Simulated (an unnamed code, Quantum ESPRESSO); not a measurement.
## AgIr in the L10 ordering: electron–phonon coupling with Quantum ESPRESSO

Wanted: phonons, linewidths and couplings of AgIr in the L10 ordering from a second program. The first relaxation steps of the session are not shown, so no cell shown is the starting entry, unless a step says so.

Program: the unnamed code and Quantum ESPRESSO 7.5. Level of theory: DFT PBE, scalar-relativistic, plane waves, PAW, in the first sound run; inputs show where later runs differ. Results are calculated unless marked as measured.

The structure was built from a prototype and need not be the compound's stable phase.

**1. The cell after earlier relaxation steps**

The structure is tetragonal, space group P4/mmm (No. 123). The conventional cell has a = 2.689 Å, b = 2.689 Å, c = 4.446 Å, α = 90.00°, β = 90.00°, γ = 90.00°. Nearest to Ag lie 4 Ag at 2.69 Å and 8 Ir at 2.93 Å. Ir has 4 Ir at 2.69 Å and 8 Ag at 2.93 Å nearest. Farther neighbours are not listed.

**2. Tight relaxation**

Phonons are second derivatives about the minimum, so the remaining forces must be small: the thresholds are tightened. Earlier relaxation steps are not shown.

input.yaml

```yaml
crystal:
  lattice:
    - [2.6893974812, 0.0, 0.0]
    - [0.0, 2.6893974812, 0.0]
    - [0.0, 0.0, 4.4464780725]
  atoms:
    - { symbol: Ag, position: [0.0, 0.0, 0.0] }
    - { symbol: Ir, position: [0.5, 0.5, 0.5] }
kpoints:
  mp_grid: { grid: [12, 12, 8] }
hamiltonian:
  xc: pbe
scf:
  occupations: { method: methfessel_paxton, width: 0.2 }
output:
  forces: true
  stress: true
  eigenvalues: true
relax:
  adjacent_minimum: "off"
  f_tol: 0.001
  max_steps: 60
  cell: { stress_tol: 0.01 }
```

Launch:

```bash
> dft run input.yaml --threads 4 --pin off --max-ram 8192MiB --backend cpu --events-out ev --progress --plain --runs-dir out
```

Numbers of over 12 decimals in the logs are rounded to 6 here.

The log of the run:

```text
[the first part of the log is left out]
  E_hartree    = 1434.722896
  E_xc         = -451.923662
  E_vxc        = -533.780203  (∫ρ·V_xc dr)
  E_paw        = -13124.848657  (= ΣΔE_a)
  E_vpaw       = -642.233770  (= ΣTr[D̂ρ^β])
  E_aug_tail   = 0.000376  (compensation charges beyond the density's cutoff)
  E_ewald      = -5346.373097
  E_smearing   = -0.004819  (= −TS)
  E_closure    = 0.000000  (closes the sum)
  Σ components = -19524.722051   (vs F -19524.722051, Δ=0.00e0)
--- Forces (eV/Å), atoms counted from 1 ---
  atom   1  Ag    -0.00000000    -0.00000000     0.00000000
  atom   2  Ir     0.00000000     0.00000000     0.00000000
  max |Σ_I F_I| component: 7.34e-29 eV/Å
--- Stress (GPa, compression-positive) ---
       -0.009070       0.000000       0.000000
        0.000000      -0.009070       0.000000
        0.000000       0.000000       0.005014
  P = ⅓ Tr σ = -0.0044 GPa (-0.044 kbar)
--- Band table (eV; the first three rows and the last of 140) ---
  k-point 0: bands = ["-71.9239", "-71.6838", "-35.3785", "-35.3103", "-35.3103", "-28.4781", "-28.3957", "-28.3957", "11.3068", "13.5459", "13.7150", "15.6571", "16.1291", "16.1291", "17.0467", "17.0619", "20.3253", "20.3253", "20.4452", "21.0774", "26.4136", "33.1565"]
  k-point 1: bands = ["-71.9238", "-71.6839", "-35.3783", "-35.3103", "-35.3103", "-28.4787", "-28.3957", "-28.3957", "11.4533", "13.5860", "13.7458", "15.6123", "16.1670", "16.1670", "16.9335", "17.0645", "19.7794", "20.2318", "20.2318", "21.0724", "27.3516", "33.4543"]
  k-point 2: bands = ["-71.9236", "-71.6841", "-35.3778", "-35.3102", "-35.3102", "-28.4803", "-28.3958", "-28.3958", "11.8709", "13.6754", "13.8267", "15.4982", "16.2644", "16.2644", "16.5933", "17.0708", "18.5679", "20.0049", "20.0049", "21.0602", "29.4177", "34.2953"]
  k-point 139: bands = ["-71.8926", "-71.6363", "-35.4792", "-35.4792", "-35.3420", "-28.7924", "-28.7924", "-28.3937", "13.8944", "14.9051", "14.9265", "14.9265", "16.3673", "16.6696", "16.6696", "17.9351", "19.2235", "22.7223", "27.1855", "27.1855", "27.8547", "27.8547"]
--- Relaxed structure (4 steps of the walk, 3 accepted, 1 SCFs on fresh bases) ---
  F+E_penalty+E_count = -19524.72205145 eV   max|allowed force component| = 3.905e-29 eV/Å   (the final SCF, on the basis selected at the relaxed cell)
  cell:  # Å, volume = 32.0821 Å³
    - [2.696551, 0, 0.0]
    - [0, 2.696551, 0.0]
    - [0.0, 0.0, 4.412110]
  atoms:
    - { symbol: Ag, position: [0, 0, 0.0] }
    - { symbol: Ir, position: [0.500000, 0.500000, 0.500000] }
```

Elapsed: 7.4 s, on 4 threads of Arm Neoverse V1, shared host; peak memory 0.4 GiB.

Relaxation path:

```
step  energy less that of the first step (eV)  largest force component (eV/Å)  pressure (GPa)  volume (Å³)
   1                                   0.0000                          0.0000           -0.14        32.16
   2                                  -0.0006                          0.0000            0.34        32.03
   3                                  -0.0001                          0.0000           -0.87        32.21
   4                                  -0.0007                          0.0000           -0.01        32.08
   5                                  -0.0007                          0.0000            0.00        32.08
```

The log counts 1 steps on a newly chosen plane-wave basis, not all of them marked here; energy and pressure can jump at such steps. Relaxation step 3 was tried and not accepted.

```
conventional cell, symmetrised  before  after  change
                         a (Å)   2.689  2.697  +0.3 %
                         b (Å)   2.689  2.697  +0.3 %
                         c (Å)   4.446  4.412  -0.8 %
              volume (Å³/atom)   16.08  16.04  -0.2 %
```

The relaxed structure:

```cif
data_structure
_symmetry_space_group_name_H-M 'P 1'
_symmetry_Int_Tables_number 1
_cell_length_a 2.6966
_cell_length_b 2.6966
_cell_length_c 4.4121
_cell_angle_alpha 90.000
_cell_angle_beta 90.000
_cell_angle_gamma 90.000
_cell_volume 32.08
loop_
_atom_site_label
_atom_site_type_symbol
_atom_site_fract_x
_atom_site_fract_y
_atom_site_fract_z
_atom_site_occupancy
Ag1 Ag 0.00000 0.00000 0.00000 1
Ir2 Ir 0.50000 0.50000 0.50000 1
```

This step gave:

```yaml
pressure: -0.004375 GPa
volume_per_atom: 16.04 Å³
metallic_on_mesh: yes
gap_on_the_k_mesh: 0 eV
```

The largest force is now zero by symmetry and the largest stress component 0.0091 GPa.

**3. Second program, ground state**

ph.x needs a tightly converged ground state on the same k mesh; the cell is that of the step before.

This step: DFT PBE, scalar-relativistic, plane waves, GBRV ultrasoft pseudopotentials (Quantum ESPRESSO 7.5).

pw.in

```
 &control
    calculation='scf',
    prefix='x',
    outdir='./tmp',
    pseudo_dir='./pseudo',
    tprnfor=.true.,
    tstress=.true.,
 /
 &system
    ibrav=6,
    celldm(1)=5.09574202,
    celldm(3)=1.63620506,
    nat=2,
    ntyp=2,
    ecutwfc=45.0,
    ecutrho=360.0,
    occupations='smearing',
    smearing='fd',
    degauss=0.00734986,
    nbnd=27,
 /
 &electrons
    conv_thr=1.0d-11,
    mixing_beta=0.5,
 /
ATOMIC_SPECIES
 Ag    107.8682  Ag.upf
 Ir    192.2170  Ir.upf
ATOMIC_POSITIONS crystal
 Ag     0.000000000   0.000000000   0.000000000
 Ir     0.500000000   0.500000000   0.500000000
K_POINTS automatic
 8 8 6 0 0 0
```

Launch:

```bash
> OMP_NUM_THREADS=1 mpirun -n 4 pw.x -nk 4 -in pw.in > pw.x.log
```

The log of the run:

```text
Program PWSCF v.7.5

     This program is part of the open-source Quantum ESPRESSO suite
     for quantum simulation of materials; please cite
         "P. Giannozzi et al., J. Phys.:Condens. Matter 21 395502 (2009);
         "P. Giannozzi et al., J. Phys.:Condens. Matter 29 465901 (2017);
         "P. Giannozzi et al., J. Chem. Phys. 152 154105 (2020);
     in publications or presentations arising from this work. More details at

     G-vector sticks info
     --------------------
     sticks:   dense  smooth     PW     G-vecs:    dense   smooth      PW
     Sum         749     373    121                24999     8839    1669

     Using Slab Decomposition

     bravais-lattice index     =            6
     lattice parameter (alat)  =       5.0957  a.u.
     unit-cell volume          =     216.5011 (a.u.)^3
     number of atoms/cell      =            2
     number of atomic types    =            2
     number of electrons       =        34.00
     number of Kohn-Sham states=           27
     kinetic-energy cutoff     =      45.0000  Ry
     charge density cutoff     =     360.0000  Ry
     scf convergence threshold =      1.0E-11
     mixing beta               =       0.5000
     number of iterations used =            8  plain     mixing
     Exchange-correlation= SLA  PW   PBE  PBE
                           (   1   4   3   4   0   0   0)

     celldm(1)=   5.095742  celldm(2)=   0.000000  celldm(3)=   1.636205
     celldm(4)=   0.000000  celldm(5)=   0.000000  celldm(6)=   0.000000

     crystal axes: (cart. coord. in units of alat)
               a(1) = (   1.000000   0.000000   0.000000 )
               a(2) = (   0.000000   1.000000   0.000000 )
               a(3) = (   0.000000   0.000000   1.636205 )

     reciprocal axes: (cart. coord. in units 2 pi/alat)
               b(1) = (  1.000000  0.000000  0.000000 )
               b(2) = (  0.000000  1.000000  0.000000 )
               b(3) = (  0.000000  0.000000  0.611170 )

     PseudoPot. # 1 for Ag read from file:
     ./pseudo/Ag.upf
     Pseudo is Ultrasoft + core correction, Zval = 19.0
     Using radial grid of  887 points,  6 beta functions with:
                l(1) =   0
                l(2) =   0
                l(3) =   1
                l(4) =   1
                l(5) =   2
                l(6) =   2
     Q(r) pseudized with  6 coefficients,  rinner =    1.300   1.300   1.300
                                                       1.300   1.300

     PseudoPot. # 2 for Ir read from file:
     ./pseudo/Ir.upf
     Pseudo is Ultrasoft + core correction, Zval = 15.0
     Using radial grid of  983 points,  7 beta functions with:
                l(1) =   0
                l(2) =   0
                l(3) =   1
                l(4) =   1
                l(5) =   1
                l(6) =   2
                l(7) =   2
     Q(r) pseudized with  8 coefficients,  rinner =    1.400   1.400   1.400
                                                       1.400   1.400

     atomic species   valence    mass     pseudopotential
     Ag               19.00   107.86820     Ag( 1.00)
     Ir               15.00   192.21700     Ir( 1.00)

     16 Sym. Ops., with inversion, found

   Cartesian axes

     site n.     atom                  positions (alat units)
         1        Ag     tau(   1) = (   0.0000000   0.0000000   0.0000000  )
         2        Ir     tau(   2) = (   0.5000000   0.5000000   0.8181025  )

     number of k points=    60  Fermi-Dirac smearing, width (Ry)=  0.0073
                       cart. coord. in units 2pi/alat
        k(    1) = (   0.0000000   0.0000000   0.0000000), wk =   0.0052083
        k(    2) = (   0.0000000   0.0000000   0.1018617), wk =   0.0104167
        k(    3) = (   0.0000000   0.0000000   0.2037234), wk =   0.0104167
        k(    4) = (   0.0000000   0.0000000  -0.3055852), wk =   0.0052083
        k(    5) = (   0.0000000   0.1250000   0.0000000), wk =   0.0208333
        k(    6) = (   0.0000000   0.1250000   0.1018617), wk =   0.0416667
        k(    7) = (   0.0000000   0.1250000   0.2037234), wk =   0.0416667
        k(    8) = (   0.0000000   0.1250000  -0.3055852), wk =   0.0208333
        k(    9) = (   0.0000000   0.2500000   0.0000000), wk =   0.0208333
        k(   10) = (   0.0000000   0.2500000   0.1018617), wk =   0.0416667
        k(   11) = (   0.0000000   0.2500000   0.2037234), wk =   0.0416667
        k(   12) = (   0.0000000   0.2500000  -0.3055852), wk =   0.0208333
        k(   13) = (   0.0000000   0.3750000   0.0000000), wk =   0.0208333
        k(   14) = (   0.0000000   0.3750000   0.1018617), wk =   0.0416667
        k(   15) = (   0.0000000   0.3750000   0.2037234), wk =   0.0416667
        k(   16) = (   0.0000000   0.3750000  -0.3055852), wk =   0.0208333
[...]
k(   53) = (   0.3750000  -0.5000000   0.0000000), wk =   0.0208333
        k(   54) = (   0.3750000  -0.5000000   0.1018617), wk =   0.0416667
        k(   55) = (   0.3750000  -0.5000000   0.2037234), wk =   0.0416667
        k(   56) = (   0.3750000  -0.5000000  -0.3055852), wk =   0.0208333
        k(   57) = (  -0.5000000  -0.5000000   0.0000000), wk =   0.0052083
        k(   58) = (  -0.5000000  -0.5000000   0.1018617), wk =   0.0104167
        k(   59) = (  -0.5000000  -0.5000000   0.2037234), wk =   0.0104167
        k(   60) = (  -0.5000000  -0.5000000  -0.3055852), wk =   0.0052083

     Dense  grid:    24999 G-vectors     FFT dimensions: (  32,  32,  54)

     Smooth grid:     8839 G-vectors     FFT dimensions: (  24,  24,  36)

     Initial potential from superposition of free atoms

     starting charge      32.9999, renormalised to      34.0000

     negative rho (up, down):  3.700E-01 0.000E+00
     Starting wfcs are   25 randomized atomic wfcs +    2 random wfcs

     Self-consistent Calculation

     iteration #  1     ecut=    45.00 Ry     beta= 0.50
     Davidson diagonalization with overlap
     ethr =  1.00E-02,  avg # of iterations =  5.0

     negative rho (up, down):  3.342E-01 0.000E+00

     total energy              =    -476.33281704 Ry
     estimated scf accuracy    <       2.58974721 Ry

     iteration #  2     ecut=    45.00 Ry     beta= 0.50
     Davidson diagonalization with overlap
     ethr =  7.62E-03,  avg # of iterations =  2.0

     negative rho (up, down):  3.189E-01 0.000E+00

     total energy              =    -476.90020156 Ry
     estimated scf accuracy    <       2.14167086 Ry

     iteration #  3     ecut=    45.00 Ry     beta= 0.50
     Davidson diagonalization with overlap
[...]
k = 0.0000 0.0000 0.2037 (  1102 PWs)   bands (ev):

   -72.2857 -35.7368 -35.6711 -35.6711 -28.8448 -28.8198 -28.8198  11.8882
    13.3594  13.5447  14.9683  15.8865  15.9985  15.9985  16.7386  17.5544
    19.4469  19.4469  20.6035  30.6521  31.0782  34.8047  34.8047  36.4476
    36.4689  38.8130  38.8130

          k = 0.0000 0.0000-0.3056 (  1130 PWs)   bands (ev):

   -72.2857 -35.7368 -35.6714 -35.6714 -28.8459 -28.8199 -28.8199  12.4789
    13.2796  13.6227  14.8674  15.4018  16.0803  16.0803  16.7430  17.0349
    19.2807  19.2807  20.5948  31.0728  33.0322  35.2026  36.4444  36.4444
    36.9072  37.1396  37.1396

          k = 0.0000 0.1250 0.0000 (  1115 PWs)   bands (ev):

   -72.2834 -35.7354 -35.6991 -35.6690 -28.8864 -28.8354 -28.8142  11.3586
    13.3738  13.6535  15.4785  15.5184  15.8498  16.5599  16.8348  18.2423
    19.9044  20.2382  22.1075  25.9887  30.9064  31.0759  33.6559  35.8525
    37.8729  37.9889  40.5979

          k = 0.0000 0.1250 0.1019 (  1112 PWs)   bands (ev):

   -72.2834 -35.7350 -35.6991 -35.6691 -28.8864 -28.8363 -28.8142  11.5999
[...]
36.6765  39.0880  41.0159

          k = 0.0000 0.1250 0.2037 (  1112 PWs)   bands (ev):

[...]
36.3338  38.6764  39.4874

          k = 0.0000 0.1250-0.3056 (  1118 PWs)   bands (ev):

[...]
37.2021  37.5839  37.8937

          k = 0.0000 0.2500 0.0000 (  1111 PWs)   bands (ev):

[...]
35.6617  38.2650  39.7951

          k = 0.0000 0.2500 0.1019 (  1116 PWs)   bands (ev):

[...]
36.1041  38.5767  40.2600

          k = 0.0000 0.2500 0.2037 (  1106 PWs)   bands (ev):

[...]
37.0682  38.6697  40.4376

          k = 0.0000 0.2500-0.3056 (  1104 PWs)   bands (ev):

[...]
38.6139  38.6559  38.9286

          k = 0.0000 0.3750 0.0000 (  1107 PWs)   bands (ev):

[...]
38.3860  38.5197  39.6762

          k = 0.0000 0.3750 0.1019 (  1109 PWs)   bands (ev):

[...]
38.1565  38.4982  38.8877

          k = 0.0000 0.3750 0.2037 (  1106 PWs)   bands (ev):

[...]
37.8337  38.9024  39.3641

          k = 0.0000 0.3750-0.3056 (  1088 PWs)   bands (ev):

[...]
38.3382  38.9927  39.4403

          k = 0.0000-0.5000 0.0000 (  1086 PWs)   bands (ev):

[...]
k = 0.0000-0.5000 0.1019 (  1104 PWs)   bands (ev):

[...]
k = 0.0000-0.5000 0.2037 (  1114 PWs)   bands (ev):

[...]
k = 0.0000-0.5000-0.3056 (  1112 PWs)   bands (ev):

[...]
k = 0.1250 0.1250 0.0000 (  1105 PWs)   bands (ev):

[...]
k = 0.1250 0.1250 0.1019 (  1109 PWs)   bands (ev):

[...]
k = 0.1250 0.1250 0.2037 (  1110 PWs)   bands (ev):

[...]
k = 0.1250 0.1250-0.3056 (  1114 PWs)   bands (ev):

[...]
k = 0.1250 0.2500 0.0000 (  1109 PWs)   bands (ev):

[...]
k = 0.1250 0.2500-0.3056 (  1104 PWs)   bands (ev):

[...]
k = 0.1250 0.3750-0.3056 (  1098 PWs)   bands (ev):

[...]
k = 0.1250-0.5000 0.0000 (  1084 PWs)   bands (ev):

[...]
k = 0.1250-0.5000 0.1019 (  1092 PWs)   bands (ev):

[...]
k = 0.1250-0.5000 0.2037 (  1106 PWs)   bands (ev):

[...]
k = 0.1250-0.5000-0.3056 (  1112 PWs)   bands (ev):

[...]
k = 0.2500 0.2500 0.1019 (  1105 PWs)   bands (ev):

[...]
k = 0.2500 0.2500 0.2037 (  1099 PWs)   bands (ev):

[...]
k = 0.2500 0.2500-0.3056 (  1108 PWs)   bands (ev):

[...]
k = 0.2500 0.3750 0.0000 (  1090 PWs)   bands (ev):

[...]
k = 0.2500 0.3750 0.1019 (  1097 PWs)   bands (ev):

[...]
k = 0.2500 0.3750 0.2037 (  1101 PWs)   bands (ev):

[...]
k = 0.2500 0.3750-0.3056 (  1108 PWs)   bands (ev):

[...]
k = 0.2500-0.5000 0.0000 (  1086 PWs)   bands (ev):

[...]
k = 0.2500-0.5000 0.1019 (  1096 PWs)   bands (ev):

[...]
k = 0.2500-0.5000 0.2037 (  1098 PWs)   bands (ev):

[...]
k = 0.2500-0.5000-0.3056 (  1100 PWs)   bands (ev):

[...]
k = 0.3750 0.3750 0.0000 (  1090 PWs)   bands (ev):

[...]
k = 0.3750 0.3750 0.1019 (  1096 PWs)   bands (ev):

[...]
k = 0.3750 0.3750 0.2037 (  1099 PWs)   bands (ev):

[...]
k = 0.3750 0.3750-0.3056 (  1114 PWs)   bands (ev):

[...]
k = 0.3750-0.5000 0.0000 (  1086 PWs)   bands (ev):

[...]
31.6878  31.7352  38.8379

          k = 0.3750-0.5000 0.1019 (  1100 PWs)   bands (ev):

[...]
31.9670  32.5739  38.3035

          k = 0.3750-0.5000 0.2037 (  1094 PWs)   bands (ev):

[...]
32.6344  33.0357  38.6589

          k = 0.3750-0.5000-0.3056 (  1100 PWs)   bands (ev):

[...]
31.9509  33.4458  38.8078

          k =-0.5000-0.5000 0.0000 (  1072 PWs)   bands (ev):

[...]
30.8556  31.0771  37.4393

          k =-0.5000-0.5000 0.1019 (  1096 PWs)   bands (ev):

[...]
13.6567  13.8029  13.8029  17.1632  17.5984  18.0027  18.0027  19.5522
    22.2482  23.4814  23.4814  28.7621  29.2618  30.2063  30.2063  30.4402
    31.0681  31.0787  38.7127

          k =-0.5000-0.5000 0.2037 (  1112 PWs)   bands (ev):

   -72.2548 -35.8403 -35.8403 -35.7018 -29.2164 -29.2164 -28.7567  13.4191
    14.1167  14.2354  14.2354  16.4874  16.8937  16.8937  17.5984  19.1025
    22.2485  25.2112  25.2112  28.2068  28.9499  28.9499  29.2645  29.8348
    31.0791  32.0021  40.3792

          k =-0.5000-0.5000-0.3056 (  1104 PWs)   bands (ev):

   -72.2548 -35.8401 -35.8401 -35.7019 -29.2166 -29.2166 -28.7569  13.5558
    14.4762  14.5838  14.5838  16.0231  16.2830  16.2830  17.5986  18.8647
    22.2487  26.8099  26.8099  27.5162  27.5162  28.0289  29.2946  29.5733
    31.0791  32.3443  40.6678

     the Fermi energy is    19.6715 ev

!    total energy              =    -477.32343536 Ry
     estimated scf accuracy    <          4.7E-12 Ry
     smearing contrib. (-TS)   =      -0.00732427 Ry
     internal energy E=F+TS    =    -477.31611109 Ry

     The total energy is F=E-TS. E is the sum of the following terms:
     one-electron contribution =    -138.44956506 Ry
     hartree contribution      =      92.54238013 Ry
     xc contribution           =     -79.33623247 Ry
     ewald contribution        =    -352.07269369 Ry

     convergence has been achieved in  11 iterations

     negative rho (up, down):  3.211E-01 0.000E+00

     Forces acting on atoms (cartesian axes, Ry/au):

     atom    1 type  1   force =     0.00000000    0.00000000    0.00000000
     atom    2 type  2   force =     0.00000000    0.00000000    0.00000000

     Total force =     0.000000     Total SCF correction =     0.000000

     Computing stress (Cartesian axis) and pressure

     negative rho (up, down):  3.211E-01 0.000E+00
          total   stress  (Ry/bohr**3)                   (kbar)     P=        0.75
  -0.00001520   0.00000000   0.00000000           -2.24        0.00        0.00
   0.00000000  -0.00001520   0.00000000            0.00       -2.24        0.00
   0.00000000   0.00000000   0.00004575            0.00        0.00        6.73

     Writing all to output data dir ./tmp/x.save/ :
     XML data file, charge density, pseudopotentials, collected wavefunctions

   JOB DONE.
```

Numbers from this step:

| Property | Result |
| --- | --- |
| pressure | 0.075 GPa |

With these potentials, mesh and smearing the cell is at 0.075 GPa.

(Continued in part 2 of 3.)

[Logs are printed without paths, hosts, clocks, repeated set-up lines and the standing remarks that a program may print on its own settings, such as how far it seeks lower states.]

[Hosts, paths, dates, database ids (printed as entryN), source tags and the programs' standing remarks are cut or masked in the printed files.]
